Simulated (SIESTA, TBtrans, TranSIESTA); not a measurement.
# Transport through 13 atomic layers of Si(001), Si-terminated, between Fe(100) leads, part 3 of 4

How much does the conductance of 13 atomic layers of Si(001), Si-terminated, between Fe(100) leads change when one lead's moments are turned? The current runs along the third cell vector; the first and last atoms are layers of the leads.

SIESTA 5.4.2, TranSIESTA 5.4.2 and TBtrans 5.4.2; LDA, numerical atomic orbitals (SZP), PseudoDojo norm-conserving files converted to PSML; Green functions with half-infinite leads (the session's first sound run).

So far. Step 2 (Bulk run of the lead): SIESTA lists orbital radii in bohr. The longest on the lead's atoms, 6.52 bohr, is 3.45 Å, so two such orbitals overlap up to 6.90 Å; the nearest atoms of layers two apart are 10.11 Å apart. The projectors of the pseudopotentials let the Hamiltonian reach a little farther than the overlap. Step 3 (The junction at zero bias, case parallel): The open region is not held to a fixed charge; it ends 0.0015 electron over neutrality, which is small.

### 4. Transmission at zero bias, case parallel

This step: LDA, numerical atomic orbitals (SZP), PseudoDojo norm-conserving files converted to PSML; open system by non-equilibrium Green functions (TBtrans 5.4.2).

T(E) comes from the Green function of the saved Hamiltonian with both leads attached, energy by energy.

The input, TBT.fdf:

```
TS.Voltage 0 eV
%block TBT.k
  8 0 0 0.0
  0 8 0 0.0
  0 0 1 0.0
%endblock TBT.k
%block TBT.Contour.line
  from -1.02 eV to 1.02 eV
  delta 0.04 eV
  method mid-rule
%endblock TBT.Contour.line
TBT.T.Bulk true
TBT.DOS.Gf true
TBT.T.Eig 3
TBT.Elecs.Eta 0.0001 eV
%include DEV.fdf
```

On the command line:

```
$ OMP_NUM_THREADS=1 mpirun -n 4 tbtrans TBT.fdf > parallel.tbt0.out
```

What it wrote:

```text
[set-up: chosen lines alone; mixer, timer, moment and ruler lines and repeats of a warning are left out throughout]
                           *  WELCOME TO TBtrans  *
reinit: Reading from file TBT.fdf
reinit: System Label: DEV
tbt: Number of transport k-points = 34
tbt: Electronic temperature (reference)             =  300.0000 K
tbt: No applied bias
tbt:           >> Electrodes <<
tbt: >> Left
tbt:   Chemical shift                               =    0.000000 eV
tbt:   Electronic temperature                       =  300.000000 K
tbt:   Electrode self-energy imaginary Eta          =  0.1000E-03 eV
tbt: >> Right
tbt:   Chemical shift                               =    0.000000 eV
tbt:   Electronic temperature                       =  300.000000 K
tbt:   Electrode self-energy imaginary Eta          =  0.1000E-03 eV
ts:              >> TBtrans contour <<
 Left principal cell is perfect!
 Right principal cell is perfect!
Region (23): [A]-device
  [ 13 -- 35 ]
  [ 1 -- 12 ]
  [ 13 -- 18 ]
  [ 36 -- 47 ]
  [ 29 -- 35 ]
Region (4): [TRI] device region
tbt: [memory] sum of electrode and sparse: 14.097 MB
tbt: Estimated file size of DEV.TBT_UP.nc: 3.745 MB
[...]
Currents (ensure entire Fermi function window):
Left -> Right, V [V] / I [A]:  0.00000     V /  0.00000     A
Left -> Right, V [V] / P [W]:  0.00000     V /  0.00000     W
[...]
tbt: Estimated file size of DEV.TBT_DN.nc: 3.745 MB
[...]
Currents (ensure entire Fermi function window):
Left -> Right, V [V] / I [A]:  0.00000     V /  0.00000     A
Left -> Right, V [V] / P [W]:  0.00000     V /  0.00000     W
```

It took 6.3 min on 4 MPI ranks of Arm Neoverse V1, shared host; peak memory 0.28 GiB.

This step gave:

```yaml
transmission_of_spin_up: 0.01186
transmission_of_spin_down: 0.01335
open_channels_spin_up: 4.058
open_channels_spin_down: 1.343
conductance: 0.01456 G₀
conductance_per_area: 7.04e12 S/m²
```

Each spin. Transmission against energy, zero at the Fermi level:

| energy (eV) | up | down |
| --- | --- | --- |
| -1.000 | 0.127 | 0.201 |
| -0.960 | 0.154 | 0.187 |
| -0.920 | 0.150 | 0.170 |
| -0.880 | 0.122 | 0.147 |
| -0.800 | 0.0906 | 0.109 |
| -0.720 | 0.0683 | 0.0935 |
| -0.640 | 0.0800 | 0.0779 |
| -0.600 | 0.0823 | 0.0763 |
| -0.520 | 0.0499 | 0.0564 |
| -0.440 | 0.0325 | 0.0112 |
| -0.360 | 0.0257 | 0.00683 |
| -0.320 | 0.0231 | 0.0122 |
| -0.240 | 0.0188 | 0.00433 |
| -0.160 | 0.0156 | 0.0464 |
| -0.120 | 0.0155 | 0.0414 |
| -0.040 | 0.0167 | 0.0193 |
| 0.000 | 0.0119 | 0.0133 |
| 0.040 | 0.00885 | 0.0105 |
| 0.120 | 0.00798 | 0.00974 |
| 0.160 | 0.0196 | 0.0188 |
| 0.240 | 0.0201 | 0.0140 |
| 0.320 | 0.0103 | 0.0312 |
| 0.360 | 0.0101 | 0.0102 |
| 0.440 | 0.0212 | 0.0165 |
| 0.520 | 0.0182 | 0.0161 |
| 0.600 | 0.0251 | 0.00429 |
| 0.640 | 0.0329 | 0.00318 |
| 0.680 | 0.0602 | 0.00443 |
| 0.720 | 0.0304 | 0.00641 |
| 0.800 | 0.0567 | 0.0344 |
| 0.880 | 0.0779 | 0.0211 |
| 0.920 | 0.105 | 0.0385 |
| 1.000 | 0.187 | 0.149 |

At the mean Fermi level; k in fractions of b1, b2. Transmission by k, spin up:

| k1 | k2 | weight | t |
| --- | --- | --- | --- |
| -0.375 | 0 | 0.03125 | 0.01801 |
| -0.25 | 0 | 0.03125 | 0.007469 |
| -0.125 | 0 | 0.03125 | 0.02577 |
| 0 | 0 | 0.01562 | 0.1096 |
| 0.5 | 0 | 0.01562 | 0.01893 |
| -0.375 | 0.125 | 0.03125 | 3.02e-4 |
| -0.25 | 0.125 | 0.03125 | 0.002225 |
| -0.125 | 0.125 | 0.03125 | 0.02224 |
| 0 | 0.125 | 0.03125 | 0.02587 |
| 0.125 | 0.125 | 0.03125 | 0.02224 |
| 0.25 | 0.125 | 0.03125 | 0.002225 |
| 0.375 | 0.125 | 0.03125 | 3.02e-4 |
| 0.5 | 0.125 | 0.03125 | 7.37e-5 |
| -0.375 | 0.25 | 0.03125 | 5.18e-4 |
| -0.25 | 0.25 | 0.03125 | 0.001831 |
| -0.125 | 0.25 | 0.03125 | 0.002236 |
| 0 | 0.25 | 0.03125 | 0.007456 |
| 0.125 | 0.25 | 0.03125 | 0.002236 |
| 0.25 | 0.25 | 0.03125 | 0.001831 |
| 0.375 | 0.25 | 0.03125 | 5.18e-4 |
| 0.5 | 0.25 | 0.03125 | 5.80e-4 |
| -0.375 | 0.375 | 0.03125 | 0.05152 |
| -0.25 | 0.375 | 0.03125 | 5.21e-4 |
| -0.125 | 0.375 | 0.03125 | 3.08e-4 |
| 0 | 0.375 | 0.03125 | 0.01816 |
| 0.125 | 0.375 | 0.03125 | 3.08e-4 |
| 0.25 | 0.375 | 0.03125 | 5.21e-4 |
| 0.375 | 0.375 | 0.03125 | 0.05152 |
| 0.5 | 0.375 | 0.03125 | 0.005522 |
| -0.375 | 0.5 | 0.03125 | 0.005621 |
| -0.25 | 0.5 | 0.03125 | 5.72e-4 |
| -0.125 | 0.5 | 0.03125 | 7.33e-5 |
| 0 | 0.5 | 0.01562 | 0.01907 |
| 0.5 | 0.5 | 0.01562 | 0.05395 |

Mulliken DOS an atom, spin up over height of the atomic layer and energy from the Fermi level.

Values in states/eV, 12 rows by 16 columns, each cell a mean:
```
0.19 0.19 0.18 0.12 0.09 0.08 0.07 0.06 0.06 0.08 0.09 0.12 0.17 0.19 0.19 0.18
0.18 0.17 0.13 0.09 0.08 0.08 0.08 0.07 0.08 0.08 0.08 0.09 0.13 0.17 0.18 0.15
0.19 0.19 0.14 0.09 0.08 0.06 0.04 0.03 0.04 0.06 0.08 0.10 0.13 0.18 0.19 0.16
0.26 0.23 0.15 0.07 0.06 0.05 0.05 0.05 0.05 0.05 0.06 0.07 0.14 0.22 0.25 0.24
0.51 0.30 0.13 0.07 0.04 0.03 0.02 0.02 0.02 0.03 0.04 0.06 0.12 0.28 0.46 0.54
0.76 0.39 0.13 0.07 0.05 0.03 0.03 0.03 0.03 0.03 0.04 0.07 0.12 0.35 0.69 0.77
0.85 0.48 0.14 0.08 0.04 0.02 0.01 0.01 0.01 0.02 0.04 0.07 0.13 0.43 0.80 0.75
0.98 0.60 0.14 0.08 0.05 0.03 0.02 0.01 0.02 0.02 0.04 0.08 0.13 0.54 0.94 0.78
1.06 0.72 0.15 0.10 0.06 0.04 0.03 0.02 0.03 0.03 0.05 0.09 0.14 0.64 1.02 0.71
1.67 1.08 0.18 0.14 0.08 0.06 0.05 0.04 0.05 0.06 0.08 0.13 0.17 0.96 1.61 1.20
2.05 1.06 0.14 0.11 0.07 0.06 0.06 0.06 0.06 0.06 0.07 0.11 0.14 0.92 1.91 2.22
1.64 0.85 0.14 0.13 0.11 0.14 0.14 0.17 0.14 0.14 0.12 0.13 0.15 0.75 1.55 2.12
```
Columns: height of the atomic layer (Å) from 9.20 to 32.4 (not evenly spaced); rows upwards: energy from the Fermi level (eV) from -1 to 1.

At the mean Fermi level; k in fractions of b1, b2. Transmission by k, spin down:

| k1 | k2 | weight | t |
| --- | --- | --- | --- |
| -0.375 | 0 | 0.03125 | 0.03969 |
| -0.25 | 0 | 0.03125 | 0.0596 |
| -0.125 | 0 | 0.03125 | 0.03711 |
| 0 | 0 | 0.01562 | 0.01513 |
| 0.5 | 0 | 0.01562 | 1.35e-8 |
| -0.375 | 0.125 | 0.03125 | 1.56e-5 |
| -0.25 | 0.125 | 0.03125 | 0.004796 |
| -0.125 | 0.125 | 0.03125 | 0.001483 |
| 0 | 0.125 | 0.03125 | 0.03724 |
| 0.125 | 0.125 | 0.03125 | 0.001483 |
| 0.25 | 0.125 | 0.03125 | 0.004796 |
| 0.375 | 0.125 | 0.03125 | 1.56e-5 |
| 0.5 | 0.125 | 0.03125 | 5.62e-10 |
| -0.375 | 0.25 | 0.03125 | 9.07e-6 |
| -0.25 | 0.25 | 0.03125 | 0.008402 |
| -0.125 | 0.25 | 0.03125 | 0.004797 |
| 0 | 0.25 | 0.03125 | 0.05997 |
| 0.125 | 0.25 | 0.03125 | 0.004797 |
| 0.25 | 0.25 | 0.03125 | 0.008402 |
| 0.375 | 0.25 | 0.03125 | 9.07e-6 |
| 0.5 | 0.25 | 0.03125 | 3.17e-9 |
| -0.375 | 0.375 | 0.03125 | 0.05197 |
| -0.25 | 0.375 | 0.03125 | 8.93e-6 |
| -0.125 | 0.375 | 0.03125 | 1.73e-5 |
| 0 | 0.375 | 0.03125 | 0.03921 |
| 0.125 | 0.375 | 0.03125 | 1.73e-5 |
| 0.25 | 0.375 | 0.03125 | 8.93e-6 |
| 0.375 | 0.375 | 0.03125 | 0.05197 |
| 0.5 | 0.375 | 0.03125 | 9.40e-9 |
| -0.375 | 0.5 | 0.03125 | 8.50e-9 |
| -0.25 | 0.5 | 0.03125 | 2.77e-9 |
| -0.125 | 0.5 | 0.03125 | 4.62e-10 |
| 0 | 0.5 | 0.01562 | 1.25e-8 |
| 0.5 | 0.5 | 0.01562 | 0.007324 |

Mulliken DOS an atom, spin down over height of the atomic layer and energy from the Fermi level.

Ten even steps from '0' (0.01 states/eV) to '9' (2.31 states/eV), each cell a mean:
```
440000000000000445
330000000000000334
220000000000000223
120000000000000212
120000000000000212
020000000000000201
020000000000000201
141000000000001411
030000000000000301
151000000000001511
030000000000000300
150000000000000511
250000000000000521
240000000000000421
131000000000001310
230000000000000321
220000000000000222
320000000000000379
330000000000000333
430000000000000344
431000000000001344
431000000000001344
```
Columns: height of the atomic layer (Å) from 9.20 to 32.4 (not evenly spaced); rows upwards: energy from the Fermi level (eV) from -1 to 1.

Each spin. Table of open channels of the lead by energy, zero at the Fermi level:

| energy (eV) | up | down |
| --- | --- | --- |
| -1.000 | 5.33 | 5.04 |
| -0.920 | 5.42 | 5.47 |
| -0.880 | 4.98 | 4.98 |
| -0.800 | 4.98 | 4.23 |
| -0.720 | 5.45 | 4.04 |
| -0.640 | 5.15 | 3.67 |
| -0.600 | 4.96 | 3.42 |
| -0.520 | 4.96 | 2.53 |
| -0.440 | 4.65 | 2.28 |
| -0.360 | 4.03 | 1.90 |
| -0.320 | 4.09 | 1.84 |
| -0.240 | 4.49 | 1.84 |
| -0.160 | 4.56 | 1.59 |
| -0.120 | 4.43 | 1.59 |
| -0.040 | 4.18 | 1.34 |
| 0.000 | 4.06 | 1.34 |
| 0.040 | 4.30 | 1.34 |
| 0.120 | 4.18 | 1.47 |
| 0.160 | 3.81 | 1.56 |
| 0.240 | 3.26 | 1.81 |
| 0.320 | 2.51 | 2.06 |
| 0.360 | 2.51 | 2.18 |
| 0.440 | 2.45 | 2.31 |
| 0.520 | 2.17 | 2.43 |
| 0.600 | 2.17 | 2.50 |
| 0.640 | 2.17 | 2.85 |
| 0.720 | 2.23 | 3.62 |
| 0.800 | 2.23 | 4.24 |
| 0.880 | 2.23 | 4.43 |
| 0.920 | 2.36 | 4.68 |
| 1.000 | 2.36 | 5.37 |

Each spin; device region. Density of states against energy, zero at the Fermi level; read off at these points; values in states/eV:

| energy (eV) | up | down |
| --- | --- | --- |
| -1.000 | 18.0 | 12.1 |
| -0.960 | 20.0 | 11.3 |
| -0.880 | 14.7 | 11.6 |
| -0.840 | 16.2 | 11.5 |
| -0.800 | 19.0 | 9.58 |
| -0.760 | 21.6 | 10.9 |
| -0.720 | 20.2 | 9.25 |
| -0.680 | 18.6 | 7.77 |
| -0.640 | 15.9 | 7.17 |
| -0.600 | 19.1 | 21.5 |
| -0.560 | 13.0 | 7.04 |
| -0.520 | 12.7 | 6.96 |
| -0.440 | 10.0 | 6.87 |
| -0.400 | 9.52 | 5.92 |
| -0.360 | 9.03 | 5.79 |
| -0.280 | 9.43 | 6.84 |
| -0.240 | 9.78 | 8.17 |
| -0.200 | 8.99 | 8.55 |
| -0.120 | 8.03 | 9.74 |
| -0.080 | 7.97 | 10.7 |
| -0.040 | 7.91 | 6.32 |
| 0.000 | 7.67 | 4.36 |
| 0.040 | 7.76 | 5.86 |
| 0.080 | 7.24 | 4.72 |
| 0.120 | 7.19 | 13.9 |
| 0.200 | 6.00 | 5.28 |
| 0.240 | 5.53 | 5.55 |
| 0.280 | 5.01 | 5.30 |
| 0.360 | 3.49 | 7.02 |
| 0.400 | 4.17 | 4.86 |
| 0.440 | 3.43 | 4.63 |
| 0.520 | 2.77 | 4.22 |
| 0.560 | 3.12 | 4.59 |
| 0.640 | 2.85 | 4.90 |
| 0.680 | 3.35 | 5.34 |
| 0.720 | 2.82 | 6.12 |
| 0.800 | 2.75 | 9.98 |
| 0.840 | 2.63 | 9.75 |
| 0.880 | 2.73 | 9.21 |
| 0.960 | 3.48 | 12.6 |
| 1.000 | 4.00 | 14.0 |

The eigenchannel transmission by energy, zero at the Fermi level:

| energy (eV) | channel 1 up | channel 2 up | channel 3 up | channel 1 down | channel 2 down | channel 3 down |
| --- | --- | --- | --- | --- | --- | --- |
| -1.000 | 0.0993 | 0.0175 | 0.0102 | 0.165 | 0.0356 | 3.7e-5 |
| -0.920 | 0.120 | 0.0210 | 0.00822 | 0.132 | 0.0382 | 4.6e-5 |
| -0.840 | 0.0780 | 0.0163 | 0.00790 | 0.120 | 0.0188 | 5.7e-5 |
| -0.760 | 0.0797 | 0.0114 | 0.00522 | 0.0927 | 0.00898 | 5.4e-5 |
| -0.680 | 0.0576 | 0.00707 | 0.00272 | 0.0805 | 0.00491 | 4.5e-5 |
| -0.600 | 0.0729 | 0.00627 | 0.00314 | 0.0735 | 0.00268 | 5.5e-5 |
| -0.520 | 0.0407 | 0.00699 | 0.00218 | 0.0545 | 0.00183 | 2.6e-5 |
| -0.440 | 0.0263 | 0.00465 | 0.00150 | 0.00991 | 0.00124 | 2.7e-5 |
| -0.360 | 0.0223 | 0.00247 | 8.7e-4 | 0.00627 | 5.3e-4 | 1.9e-5 |
| -0.280 | 0.0186 | 0.00174 | 5.5e-4 | 0.00761 | 4.3e-4 | 1.3e-5 |
| -0.200 | 0.0153 | 0.00136 | 4.7e-4 | 0.0304 | 4.2e-4 | 1.5e-5 |
| -0.120 | 0.0143 | 9.7e-4 | 2.4e-4 | 0.0411 | 1.7e-4 | 1.6e-4 |
| -0.040 | 0.0157 | 7.3e-4 | 2.5e-4 | 0.0190 | 1.6e-4 | 6.6e-5 |
| 0.000 | 0.0108 | 8.9e-4 | 1.9e-4 | 0.0131 | 1.6e-4 | 4.4e-5 |
| 0.040 | 0.00769 | 9.9e-4 | 1.6e-4 | 0.0104 | 1.3e-4 | 1.5e-5 |
| 0.120 | 0.00662 | 0.00120 | 1.5e-4 | 0.00963 | 9.8e-5 | 2.7e-6 |
| 0.200 | 0.0131 | 0.00125 | 1.3e-4 | 0.0145 | 4.3e-5 | 1.1e-6 |
| 0.280 | 0.0119 | 0.00111 | 3.4e-5 | 0.0185 | 7.3e-5 | 2.3e-5 |
| 0.360 | 0.00863 | 0.00141 | 2.2e-5 | 0.00994 | 2.0e-4 | 3.0e-5 |
| 0.440 | 0.0191 | 0.00203 | 6.8e-5 | 0.0164 | 5.4e-5 | 3.6e-5 |
| 0.520 | 0.0156 | 0.00262 | 5.6e-5 | 0.0160 | 5.9e-5 | 3.0e-5 |
| 0.600 | 0.0216 | 0.00340 | 6.3e-5 | 0.00419 | 7.6e-5 | 2.2e-5 |
| 0.680 | 0.0558 | 0.00430 | 9.6e-5 | 0.00429 | 1.1e-4 | 3.2e-5 |
| 0.760 | 0.0475 | 0.00457 | 1.3e-4 | 0.00714 | 3.5e-4 | 7.1e-5 |
| 0.840 | 0.0525 | 0.00776 | 1.2e-4 | 0.0367 | 6.5e-4 | 9.6e-5 |
| 0.920 | 0.0896 | 0.0153 | 5.1e-4 | 0.0372 | 0.00112 | 1.9e-4 |
| 1.000 | 0.150 | 0.0359 | 0.00152 | 0.144 | 0.00306 | 0.00128 |

The conductance is 0.0146 G0. That is a thermal mean; T at the Fermi level itself gives 0.0126 G0. The largest eigenchannels at the Fermi level pass 0.013, 0.011 and 8.9e-4 (means over the transverse mesh). By hand: With G0 = 2e²/h = 77.48 µS, G = 0.0146 × 77.48 µS = 1.13 µS, a resistance of 886 kΩ a cell. Per area that is a resistance of 0.142 Ω µm². The largest transmission for spin up lies at normal incidence, 0.11. The largest transmission for spin down lies at k = (0.00, 0.25), 0.060.

### 5. The second electrode, moments turned, case antiparallel

This step: LDA, numerical atomic orbitals (SZP), PseudoDojo norm-conserving files converted to PSML; periodic bulk run (SIESTA 5.4.2).

System of this step: principal layer of the right lead, moments turned. The cell holds 12 atoms: 12 Fe. Its edges and angles: a = 4.002 Å, b = 4.002 Å, c = 8.490 Å, α = 90.0°, β = 90.0°, γ = 90.0°. The structure's axis is c.

With opposed moments the two leads differ, so the upper one needs an electrode run of its own, started with the moments turned.

The input, ELECR.fdf:

```
SystemLabel ELECR
NumberOfAtoms 12
NumberOfSpecies 2
%block ChemicalSpeciesLabel
  1 26 Fe
  2 14 Si
%endblock ChemicalSpeciesLabel
LatticeConstant 1.0 Ang
%block LatticeVectors
  4.002224 0.000000 0.000000
  0.000000 4.002224 0.000000
  0.000000 0.000000 8.490000
%endblock LatticeVectors
AtomicCoordinatesFormat Ang
%block AtomicCoordinatesAndAtomicSpecies
  0.000000 0.000000 0.707500 1
  2.001112 2.001112 0.707500 1
  2.001112 0.000000 2.122500 1
  0.000000 2.001112 2.122500 1
  0.000000 0.000000 3.537500 1
  2.001112 2.001112 3.537500 1
  2.001112 0.000000 4.952500 1
  0.000000 2.001112 4.952500 1
  0.000000 0.000000 6.367500 1
  2.001112 2.001112 6.367500 1
  2.001112 0.000000 7.782500 1
  0.000000 2.001112 7.782500 1
%endblock AtomicCoordinatesAndAtomicSpecies
%block DM.InitSpin
  1 -2.50
  2 -2.50
  3 -2.50
  4 -2.50
  5 -2.50
  6 -2.50
  7 -2.50
  8 -2.50
  9 -2.50
  10 -2.50
  11 -2.50
  12 -2.50
%endblock DM.InitSpin
XC.Functional LDA
XC.Authors PW92
PAO.BasisSize SZP
PAO.EnergyShift 0.01 Ry
PAO.SplitNorm 0.15
Mesh.Cutoff 300 Ry
ElectronicTemperature 300 K
Spin polarized
MaxSCFIterations 200
SCF.MustConverge true
SCF.DM.Tolerance 0.0001
SCF.H.Tolerance 0.001 eV
SCF.Mixer.Method Pulay
SCF.Mixer.Weight 0.05
SCF.Mixer.History 10
WriteMullikenPop 1
%block kgrid.MonkhorstPack
  6 0 0 0.0
  0 6 0 0.0
  0 0 12 0.0
%endblock kgrid.MonkhorstPack
Diag.ParallelOverK true
TS.HS.Save true
TS.DE.Save true
```

On the command line:

```
$ OMP_NUM_THREADS=1 mpirun -n 4 siesta ELECR.fdf > antiparallel.lead2.out
```

What it wrote:

```text
[set-up: chosen lines alone; mixer, timer, moment and ruler lines and repeats of a warning are left out throughout]
                           *  WELCOME TO SIESTA  *
reinit: Reading from file ELECR.fdf
reinit: System Label: ELECR
Semicore shell(s) with  8 electrons included in the valence for Fe
# WARNING: This information might be incomplete!
siesta: System type = bulk
initatomlists: Number of atoms, orbitals, and projectors:     12   156   216
redata: Spin configuration                          = collinear
redata: Mesh Cutoff                                 =   300.0000 Ry
redata: Max. number of SCF Iter                     =      200
Total number of electrons:   192.000000
siesta: k-grid: Number of k-points = 240
Attempting to read DM from file... Failed...
InitMesh: MESH = 48 x 48 x 90 = 207360
InitMesh: Mesh cutoff (required, used) =   300.000   310.579 Ry
[...]
iscf     Eharris(eV)        E_KS(eV)     FreeEng(eV)     dDmax    Ef(eV) dHmax(eV)
   scf:    1   -40806.938077   -40867.228611   -40867.249603  0.892436 -2.426901  6.960410
   scf:    2   -40871.279369   -40869.283731   -40869.305394  0.015385 -2.649530  6.248592
   scf:    3   -40880.724214   -40877.762590   -40877.790825  0.115674 -4.573122  0.364078
   scf:    4   -40877.848478   -40877.817742   -40877.845313  0.006258 -4.458700  0.126141
   scf:    5   -40877.887997   -40877.854292   -40877.878682  0.013098 -4.366631  0.210946
   scf:    6   -40877.861074   -40877.857735   -40877.881958  0.000575 -4.373612  0.174552
   scf:    7   -40877.871518   -40877.867502   -40877.891647  0.003557 -4.425974  0.019985
   scf:    8   -40877.867088   -40877.867305   -40877.891555  0.000572 -4.422663  0.008174
   scf:    9   -40877.868154   -40877.867714   -40877.891779  0.000712 -4.419264  0.006958
   scf:   10   -40877.868104   -40877.867900   -40877.891835  0.000553 -4.416265  0.007622
   scf:   11   -40877.868057   -40877.867971   -40877.891778  0.000574 -4.412603  0.014798
   scf:   12   -40877.867874   -40877.867926   -40877.891849  0.000570 -4.417502  0.001415
   scf:   13   -40877.867915   -40877.867921   -40877.891849  0.000029 -4.417934  0.000384
SCF Convergence by DM+H criterion
max |DM_out - DM_in|         :     0.0000286142
max |H_out - H_in|      (eV) :     0.0003836321
SCF cycle converged after 13 iterations
[...]
siesta: E_KS(eV) =           -40877.8679
[...]
Max    0.000000    constrained
[...]
siesta: Final energy (eV):
siesta:  Band Struct. =   -6903.850997
siesta:       Kinetic =   18905.332586
siesta:       Hartree =   10071.047358
siesta:         Edftu =       0.000000
siesta:       Eso     =       0.000000
siesta:    Ext. field =       0.000000
siesta:         Exch. =   -5308.667471
siesta:         Corr. =    -443.496560
siesta:     Bulk bias =       0.000000
siesta:   Exch.-corr. =   -5752.164031
siesta:  Ion-electron =  -40140.818307
siesta:       Ion-ion =  -23961.265527
siesta:       Ekinion =       0.000000
siesta: D3 dispersion =       0.000000
siesta:         Total =  -40877.867921
siesta:         Fermi =      -4.417934
[...]
WARNING: BASIS_ENTHALPY and BASIS_HARRIS_ENTHALPY files are deprecated. They will be removed in future releases.
[...]
Mulliken Atomic Populations:
Atom #   charge [q] valence [e]      Sz [e]  Species
     1     0.000000   16.000000   -2.106600  Fe
     2     0.000000   16.000000   -2.106600  Fe
     3     0.000000   16.000000   -2.106600  Fe
     4     0.000000   16.000000   -2.106600  Fe
     5     0.000000   16.000000   -2.106600  Fe
     6     0.000000   16.000000   -2.106600  Fe
     7    -0.000000   16.000000   -2.106600  Fe
     8    -0.000000   16.000000   -2.106600  Fe
     9    -0.000000   16.000000   -2.106600  Fe
    10    -0.000000   16.000000   -2.106600  Fe
    11    -0.000000   16.000000   -2.106600  Fe
    12    -0.000000   16.000000   -2.106600  Fe
-------------------------------------------
 Total    -0.000000              -25.279204
[...]
Job completed
Job completed
```

It took 52 s on 4 MPI ranks; peak memory 0.83 GiB.

This step gave:

| Quantity | Value |
| --- | --- |
| orbitals | 156 |

Mulliken moment by atom:

| atom | Mulliken moment (μB) |
| --- | --- |
| Fe1 | -2.11 |
| Fe2 | -2.11 |
| Fe3 | -2.11 |
| Fe4 | -2.11 |
| Fe5 | -2.11 |
| Fe6 | -2.11 |
| Fe7 | -2.11 |
| Fe8 | -2.11 |
| Fe9 | -2.11 |
| Fe10 | -2.11 |
| Fe11 | -2.11 |
| Fe12 | -2.11 |

[end of part 3 of 4]

[Logs are printed without paths, hosts, clocks, repeated set-up lines and the standing remarks that a program may print on its own settings, such as how far it seeks lower states.]

[Hosts, paths, dates, database ids (printed as entryN), source tags and the programs' standing remarks are cut or masked in the printed files.]

[The hand estimate by Mott's formula is printed only where it lies within 25 % of the full integral.]
